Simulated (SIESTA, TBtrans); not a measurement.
# 1 layer of Ir in Au(111), on the host's in-plane sites: electron transport, first of a series

How does the conductance change along a series of junctions, the first being 1 layer of Ir in Au(111), on the host's in-plane sites? The current runs along the third cell vector; the first and last atoms are layers of the leads.

Calculated with SIESTA 5.4.2 and TBtrans 5.4.2; LDA, numerical atomic orbitals (SZP), PseudoDojo norm-conserving files converted to PSML; Green functions with half-infinite leads, in the first sound run; inputs show where later runs differ.

## Step 1: The starting structure

The cell holds 15 atoms: 14 Au and 1 Ir. Its edges and angles: a = 2.949 Å, b = 2.949 Å, c = 35.630 Å, α = 90.0°, β = 90.0°, γ = 60.0°. Regions: left electrode layer, 3 atoms (3 Au); scattering region, 9 atoms (8 Au and 1 Ir); right electrode layer, 3 atoms (3 Au). The structure's axis is c.

As a file:

```xyz
15
Lattice="2.9486 0.0000 0.0000 1.4743 2.5536 0.0000 0.0000 0.0000 35.6301" Properties=species:S:1:pos:R:3 pbc="T T T"
Au    0.0000    0.0000    1.2038
Au    1.4743    0.8512    3.6113
Au    2.9486    1.7024    6.0189
Au    0.0000    0.0000    8.4264
Au    1.4743    0.8512   10.8340
Au    2.9486    1.7024   13.2415
Ir    0.0000    0.0000   15.4075
Au    1.4743    0.8512   17.5735
Au    2.9486    1.7024   19.9811
Au    0.0000    0.0000   22.3886
Au    1.4743    0.8512   24.7962
Au    2.9486    1.7024   27.2037
Au    0.0000    0.0000   29.6113
Au    1.4743    0.8512   32.0188
Au    2.9486    1.7024   34.4264
```

## Step 2: Bulk run of the lead

First the electrode alone: a periodic run of one principal layer, saved for the self-energies. Its Fermi level is the reference for all that follows.

ELEC.fdf reads:

```
SystemLabel ELEC
NumberOfAtoms 3
NumberOfSpecies 2
%block ChemicalSpeciesLabel
  1 79 Au
  2 77 Ir
%endblock ChemicalSpeciesLabel
LatticeConstant 1.0 Ang
%block LatticeVectors
  2.948635 0.000000 0.000000
  1.474318 2.553593 0.000000
  0.000000 0.000000 7.222652
%endblock LatticeVectors
AtomicCoordinatesFormat Ang
%block AtomicCoordinatesAndAtomicSpecies
  0.000000 0.000000 1.203775 1
  1.474318 0.851198 3.611326 1
  2.948635 1.702395 6.018877 1
%endblock AtomicCoordinatesAndAtomicSpecies
XC.Functional LDA
XC.Authors PW92
PAO.BasisSize SZP
PAO.EnergyShift 0.01 Ry
PAO.SplitNorm 0.15
Mesh.Cutoff 300 Ry
ElectronicTemperature 300 K
Spin non-polarized
MaxSCFIterations 200
SCF.MustConverge true
SCF.DM.Tolerance 0.0001
SCF.H.Tolerance 0.001 eV
SCF.Mixer.Method Pulay
SCF.Mixer.Weight 0.05
SCF.Mixer.History 10
WriteMullikenPop 1
%block kgrid.MonkhorstPack
  10 0 0 0.0
  0 10 0 0.0
  0 0 14 0.0
%endblock kgrid.MonkhorstPack
Diag.ParallelOverK true
TS.HS.Save true
TS.DE.Save true
```

On the command line:

```
$ OMP_NUM_THREADS=1 mpirun -n 2 siesta ELEC.fdf > s0.lead.out
```

The log of the run:

```text
[set-up: chosen lines alone; mixer, timer, moment and ruler lines and repeats of a warning are left out throughout]
                           *  WELCOME TO SIESTA  *
reinit: Reading from file ELEC.fdf
reinit: System Label: ELEC
Semicore shell(s) with  8 electrons included in the valence for Au
Semicore shell(s) with  8 electrons included in the valence for Ir
%block PAO.Basis                 # Define Basis set
# WARNING: This information might be incomplete!
Au                    5                    # Species label, number of l-shells
 n=5   0   1                         # n, l, Nzeta
   2.437
   1.000
 n=6   0   1                         # n, l, Nzeta
   6.057
   1.000
 n=5   1   1                         # n, l, Nzeta
   2.867
   1.000
 n=6   1   1                         # n, l, Nzeta
   6.057
   1.000
 n=5   2   1                         # n, l, Nzeta
   4.668
   1.000
Ir                    5                    # Species label, number of l-shells
 n=5   0   1                         # n, l, Nzeta
   2.552
   1.000
 n=6   0   1                         # n, l, Nzeta
   5.784
   1.000
 n=5   1   1                         # n, l, Nzeta
   3.009
   1.000
 n=6   1   1                         # n, l, Nzeta
   5.784
   1.000
 n=5   2   1                         # n, l, Nzeta
   4.830
   1.000
%endblock PAO.Basis
siesta: System type = bulk
initatomlists: Number of atoms, orbitals, and projectors:      3    39    75
redata: Spin configuration                          = none
redata: Mesh Cutoff                                 =   300.0000 Ry
redata: Max. number of SCF Iter                     =      200
Total number of electrons:    57.000000
siesta: k-grid: Number of k-points = 760
Attempting to read DM from file... Failed...
InitMesh: MESH = 30 x 30 x 80 = 72000
InitMesh: Mesh cutoff (required, used) =   300.000   339.069 Ry
[...]
iscf     Eharris(eV)        E_KS(eV)     FreeEng(eV)     dDmax    Ef(eV) dHmax(eV)
   scf:    1   -12030.781072   -12034.989525   -12034.994609  0.645142  0.389130  9.654203
   scf:    2   -12036.579787   -12035.792013   -12035.796800  0.013924  0.162001  8.842571
   scf:    3   -12042.397511   -12039.960890   -12039.962964  0.147237 -1.930525  0.048322
   scf:    4   -12039.961544   -12039.961244   -12039.963334  0.000842 -1.927341  0.040607
   scf:    5   -12039.961609   -12039.961440   -12039.963511  0.001051 -1.947202  0.012340
   scf:    6   -12039.961439   -12039.961440   -12039.963509  0.000060 -1.947795  0.008841
   scf:    7   -12039.961258   -12039.961366   -12039.963448  0.000667 -1.946567  0.035441
   scf:    8   -12039.961469   -12039.961421   -12039.963498  0.000282 -1.950554  0.016798
mix: Pulay -- inversion failed, > SVD [rank/size] 3 / 7
   scf:    9   -12039.961454   -12039.961440   -12039.963513  0.000252 -1.953887  0.000702
   scf:   10   -12039.961440   -12039.961440   -12039.963513  0.000006 -1.954126  0.000178
SCF Convergence by DM+H criterion
max |DM_out - DM_in|         :     0.0000063688
max |H_out - H_in|      (eV) :     0.0001777315
SCF cycle converged after 10 iterations
[...]
siesta: E_KS(eV) =           -12039.9614
[...]
Max    0.002374    constrained
[...]
siesta: Final energy (eV):
siesta:  Band Struct. =   -1910.104464
siesta:       Kinetic =    3449.259195
siesta:       Hartree =    2203.992943
siesta:         Edftu =       0.000000
siesta:       Eso     =       0.000000
siesta:    Ext. field =       0.000000
siesta:         Exch. =   -1884.292848
siesta:         Corr. =    -162.418714
siesta:     Bulk bias =       0.000000
siesta:   Exch.-corr. =   -2046.711562
siesta:  Ion-electron =   -8250.025480
siesta:       Ion-ion =   -7396.476536
siesta:       Ekinion =       0.000000
siesta: D3 dispersion =       0.000000
siesta:         Total =  -12039.961440
siesta:         Fermi =      -1.954126
[...]
WARNING: BASIS_ENTHALPY and BASIS_HARRIS_ENTHALPY files are deprecated. They will be removed in future releases.
[...]
Mulliken Atomic Populations:
Atom #   charge [q] valence [e]  Species
     1     0.000001   18.999999  Au
     2    -0.000003   19.000003  Au
     3     0.000002   18.999998  Au
--------------------
 Total     0.000000
[...]
Job completed
Job completed
```

Elapsed: 7.3 s, on 2 MPI ranks of Arm Neoverse V2, shared host; peak memory 0.35 GiB.

Numbers from this step:

```
free energy                                    : -12039.9635 eV
Fermi energy                                   : -1.954 eV
orbitals                                       : 39
largest coupling past the next principal layer : 0 eV
```

SIESTA lists orbital radii in bohr. The longest on the lead's atoms, 6.06 bohr, is 3.21 Å, so two such orbitals overlap up to 6.41 Å; the nearest atoms of layers two apart are 9.78 Å apart. The projectors of the pseudopotentials let the Hamiltonian reach a little farther than the overlap.

The open system couples each principal layer to its neighbours alone. The stored Hamiltonian has no element past the next layer.

## Step 3: Self-consistent junction, 0 V, 15 atoms, case layers 1

This step: LDA, numerical atomic orbitals (SZP), PseudoDojo norm-conserving files converted to PSML; periodic run of the junction (SIESTA 5.4.2).

The junction runs as a periodic cell, and its Hamiltonian is saved for the transmission.

DEV.fdf reads:

```
SystemLabel DEV
NumberOfAtoms 15
NumberOfSpecies 2
%block ChemicalSpeciesLabel
  1 79 Au
  2 77 Ir
%endblock ChemicalSpeciesLabel
LatticeConstant 1.0 Ang
%block LatticeVectors
  2.948635 0.000000 0.000000
  1.474318 2.553593 0.000000
  0.000000 0.000000 35.630130
%endblock LatticeVectors
AtomicCoordinatesFormat Ang
%block AtomicCoordinatesAndAtomicSpecies
  0.000000 0.000000 1.203775 1
  1.474318 0.851198 3.611326 1
  2.948635 1.702395 6.018877 1
  0.000000 0.000000 8.426427 1
  1.474318 0.851198 10.833978 1
  2.948635 1.702395 13.241528 1
  0.000000 0.000000 15.407514 2
  1.474318 0.851198 17.573500 1
  2.948635 1.702395 19.981051 1
  0.000000 0.000000 22.388602 1
  1.474318 0.851198 24.796152 1
  2.948635 1.702395 27.203703 1
  0.000000 0.000000 29.611253 1
  1.474318 0.851198 32.018804 1
  2.948635 1.702395 34.426355 1
%endblock AtomicCoordinatesAndAtomicSpecies
XC.Functional LDA
XC.Authors PW92
PAO.BasisSize SZP
PAO.EnergyShift 0.01 Ry
PAO.SplitNorm 0.15
Mesh.Cutoff 300 Ry
ElectronicTemperature 300 K
Spin non-polarized
MaxSCFIterations 200
SCF.MustConverge true
SCF.DM.Tolerance 0.0001
SCF.H.Tolerance 0.001 eV
SCF.Mixer.Method Pulay
SCF.Mixer.Weight 0.05
SCF.Mixer.History 10
WriteMullikenPop 1
%block kgrid.MonkhorstPack
  10 0 0 0.0
  0 10 0 0.0
  0 0 2 0.0
%endblock kgrid.MonkhorstPack
%block TS.Elecs
  Left
  Right
%endblock TS.Elecs
%block TS.Elec.Left
  HS ELEC.TSHS
  DM-init bulk
  chemical-potential Left
  semi-inf-direction -A3
  electrode-position 1
  bulk true
  Eta 0.0001 eV
  Out-of-core true
  tbt.Out-of-core false
%endblock TS.Elec.Left
%block TS.Elec.Right
  HS ELEC.TSHS
  DM-init bulk
  chemical-potential Right
  semi-inf-direction +A3
  electrode-position end -1
  bulk true
  Eta 0.0001 eV
  Out-of-core true
  tbt.Out-of-core false
%endblock TS.Elec.Right
%block TS.ChemPots
  Left
  Right
%endblock TS.ChemPots
%block TS.ChemPot.Left
  mu V/2
  contour.eq
    begin
      C-Left
      T-Left
    end
%endblock TS.ChemPot.Left
%block TS.Contour.C-Left
  part circle
  from -130.0 eV + V/2 to -10 kT + V/2
  points 40
  method g-legendre
%endblock TS.Contour.C-Left
%block TS.Contour.T-Left
  part tail
  from prev to inf
  points 10
  method g-fermi
%endblock TS.Contour.T-Left
%block TS.ChemPot.Right
  mu -V/2
  contour.eq
    begin
      C-Right
      T-Right
    end
%endblock TS.ChemPot.Right
%block TS.Contour.C-Right
  part circle
  from -130.0 eV - V/2 to -10 kT - V/2
  points 40
  method g-legendre
%endblock TS.Contour.C-Right
%block TS.Contour.T-Right
  part tail
  from prev to inf
  points 10
  method g-fermi
%endblock TS.Contour.T-Right
TS.Elecs.Neglect.Principal true
TS.Contours.Eq.Pole 2.5 eV
%block TS.Contours.nEq
  neq
%endblock TS.Contours.nEq
%block TS.Contour.nEq.neq
  part line
  from -|V|/2 - 5 kT to |V|/2 + 5 kT
  delta 0.02 eV
  method mid-rule
%endblock TS.Contour.nEq.neq
Diag.ParallelOverK true
SaveElectrostaticPotential true
DM.UseSaveDM true
SolutionMethod diagon
TS.HS.Save true
```

On the command line:

```
$ OMP_NUM_THREADS=1 mpirun -n 2 siesta DEV.fdf > s0.scf0.out
```

The log of the run:

```text
[set-up: chosen lines alone; mixer, timer, moment and ruler lines and repeats of a warning are left out throughout]
                           *  WELCOME TO SIESTA  *
reinit: Reading from file DEV.fdf
reinit: System Label: DEV
Semicore shell(s) with  8 electrons included in the valence for Au
Semicore shell(s) with  8 electrons included in the valence for Ir
# WARNING: This information might be incomplete!
siesta: System type = bulk
initatomlists: Number of atoms, orbitals, and projectors:     15   195   382
redata: Spin configuration                          = none
redata: Mesh Cutoff                                 =   300.0000 Ry
redata: Max. number of SCF Iter                     =      200
Total number of electrons:   283.000000
siesta: k-grid: Number of k-points = 116
Attempting to read DM from file... Failed...
InitMesh: MESH = 30 x 30 x 384 = 345600
InitMesh: Mesh cutoff (required, used) =   300.000   321.018 Ry
[...]
iscf     Eharris(eV)        E_KS(eV)     FreeEng(eV)     dDmax    Ef(eV) dHmax(eV)
   scf:    1   -59258.740894   -59281.290178   -59281.321246  1.859902  0.427140 36.074273
   scf:    2   -58248.253518   -58970.268846   -58970.290759  0.375163  0.004022187.410385
   scf:    3   -59361.174083   -59283.327520   -59283.348254  0.279886  0.126189 30.622713
   scf:    4   -59293.900518   -59292.909072   -59292.937859  0.138914  0.103791 11.316673
   scf:    5   -59262.669016   -59289.040086   -59289.059125  0.100715 -0.990858 51.375109
   scf:    6   -59261.899799   -59302.705937   -59302.717639  0.337100 -1.914219 34.796274
   scf:    7   -59307.659473   -59305.290745   -59305.303505  0.018707 -1.919653 29.306891
   scf:    8   -59307.294219   -59311.355544   -59311.374489  0.181147 -1.852160  8.314057
   scf:    9   -59286.117588   -59301.884604   -59301.905317  0.112499 -1.804803 37.809228
   scf:   10   -59298.892903   -59310.164135   -59310.180958  0.245502 -1.934843 14.961339
   scf:   11   -59257.865884   -59289.792121   -59289.805789  0.122105 -1.990632 55.558791
   scf:   12   -59297.846533   -59293.948304   -59293.960638  0.015553 -1.983699 50.251761
   scf:   13   -59299.742591   -59296.911874   -59296.923540  0.011507 -1.981748 45.888623
   scf:   14   -59314.557215   -59307.174878   -59307.187952  0.058657 -1.963410 25.548306
   scf:   15   -59308.959681   -59308.092311   -59308.106333  0.011625 -1.958260 22.858799
   scf:   16   -59311.936969   -59311.821772   -59311.841108  0.117301 -1.902831  0.300696
   scf:   17   -59304.319271   -59309.290433   -59309.306032  0.098273 -1.949707 18.808449
   scf:   18   -59305.655372   -59310.819071   -59310.838248  0.160412 -1.874297 11.982958
   scf:   19   -59310.748852   -59310.784230   -59310.803373  0.002123 -1.878034 12.145859
   scf:   20   -59310.328283   -59311.624408   -59311.643464  0.089397 -1.922600  5.268453
   scf:   21   -59311.833152   -59311.823176   -59311.842579  0.027560 -1.909129  0.120016
   scf:   22   -59311.484588   -59311.707929   -59311.727154  0.020882 -1.919488  4.019612
   scf:   23   -59311.857130   -59311.818222   -59311.837649  0.016903 -1.911116  0.843926
   scf:   24   -59311.809888   -59311.821156   -59311.840624  0.007678 -1.907882  0.580421
   scf:   25   -59311.810005   -59311.820600   -59311.840041  0.006295 -1.911319  0.620106
   scf:   26   -59311.822560   -59311.823365   -59311.842853  0.003591 -1.909813  0.089038
   scf:   27   -59311.823353   -59311.823401   -59311.842895  0.000626 -1.911276  0.031572
   scf:   28   -59311.823394   -59311.823402   -59311.842903  0.000121 -1.911396  0.007628
   scf:   29   -59311.823399   -59311.823401   -59311.842903  0.000042 -1.911447  0.011262
   scf:   30   -59311.823398   -59311.823400   -59311.842905  0.000121 -1.911905  0.002986
   scf:   31   -59311.823395   -59311.823397   -59311.842906  0.000184 -1.912126  0.003569
   scf:   32   -59311.823397   -59311.823397   -59311.842906  0.000007 -1.912135  0.002956
   scf:   33   -59311.823397   -59311.823397   -59311.842906  0.000017 -1.912183  0.001838
   scf:   34   -59311.823397   -59311.823397   -59311.842906  0.000009 -1.912207  0.001297
   scf:   35   -59311.823397   -59311.823397   -59311.842906  0.000015 -1.912232  0.000245
SCF Convergence by DM+H criterion
max |DM_out - DM_in|         :     0.0000146327
max |H_out - H_in|      (eV) :     0.0002453872
SCF cycle converged after 35 iterations
[...]
siesta: E_KS(eV) =           -59311.8234
[...]
Max    0.704199    constrained
[...]
siesta: Final energy (eV):
siesta:  Band Struct. =   -9447.403230
siesta:       Kinetic =   16975.801588
siesta:       Hartree =   10788.336933
siesta:         Edftu =       0.000000
siesta:       Eso     =       0.000000
siesta:    Ext. field =       0.000000
siesta:         Exch. =   -9324.948334
siesta:         Corr. =    -805.934713
siesta:     Bulk bias =       0.000000
siesta:   Exch.-corr. =  -10130.883047
siesta:  Ion-electron =  -40495.626714
siesta:       Ion-ion =  -36449.452157
siesta:       Ekinion =       0.000000
siesta: D3 dispersion =       0.000000
siesta:         Total =  -59311.823397
siesta:         Fermi =      -1.912232
siesta: Atomic forces (eV/Ang):
siesta:      1    0.000000   -0.000000   -0.004963
siesta:      2    0.000000    0.000000   -0.003158
siesta:      3    0.000000   -0.000000    0.001978
siesta:      4    0.000000   -0.000000   -0.036638
siesta:      5    0.000000    0.000000    0.091042
siesta:      6    0.000001    0.000000   -0.695337
siesta:      7    0.000000    0.000000    0.004490
siesta:      8   -0.000001   -0.000000    0.704199
siesta:      9    0.000000   -0.000000   -0.088972
siesta:     10   -0.000000    0.000000    0.029621
siesta:     11    0.000000    0.000000   -0.009300
siesta:     12    0.000000   -0.000000   -0.000761
siesta:     13   -0.000000    0.000000    0.005822
siesta:     14    0.000000    0.000000    0.002185
siesta:     15   -0.000000    0.000000    0.002862
siesta: ----------------------------------------
siesta:    Tot    0.000000    0.000000    0.003070
[...]
WARNING: BASIS_ENTHALPY and BASIS_HARRIS_ENTHALPY files are deprecated. They will be removed in future releases.
[...]
Mulliken Atomic Populations:
Atom #   charge [q] valence [e]  Species
     1     0.000197   18.999803  Au
     2     0.000222   18.999778  Au
     3    -0.000433   19.000433  Au
     4    -0.000858   19.000858  Au
     5     0.015899   18.984101  Au
     6    -0.133194   19.133194  Au
     7     0.236782   16.763218  Ir
     8    -0.133193   19.133193  Au
     9     0.015898   18.984102  Au
    10    -0.000859   19.000859  Au
    11    -0.000437   19.000437  Au
    12     0.000222   18.999778  Au
    13     0.000199   18.999801  Au
    14    -0.000223   19.000223  Au
    15    -0.000223   19.000223  Au
--------------------
 Total     0.000000
[...]
Job completed
Job completed
```

Wall time 80 s (2 MPI ranks); peak memory 0.48 GiB.

Numbers from this step:

```
free energy  : -59311.8429 eV
Fermi energy : -1.912 eV
orbitals     : 195
lead step    : -0.02849 eV
```

This run is periodic; the leads' self-energies come in only at the next step. Counted from each run's Fermi level, the end layer's on-site energies lie 0.028 eV from those of the bulk electrode, a small step on average.

(Part 1 of 3 ends here.)

[Logs are printed without paths, hosts, clocks, repeated set-up lines and the standing remarks that a program may print on its own settings, such as how far it seeks lower states.]

[Hosts, paths, dates, database ids (printed as entryN), source tags and the programs' standing remarks are cut or masked in the printed files.]

[The hand estimate by Mott's formula is printed only where it lies within 25 % of the full integral.]
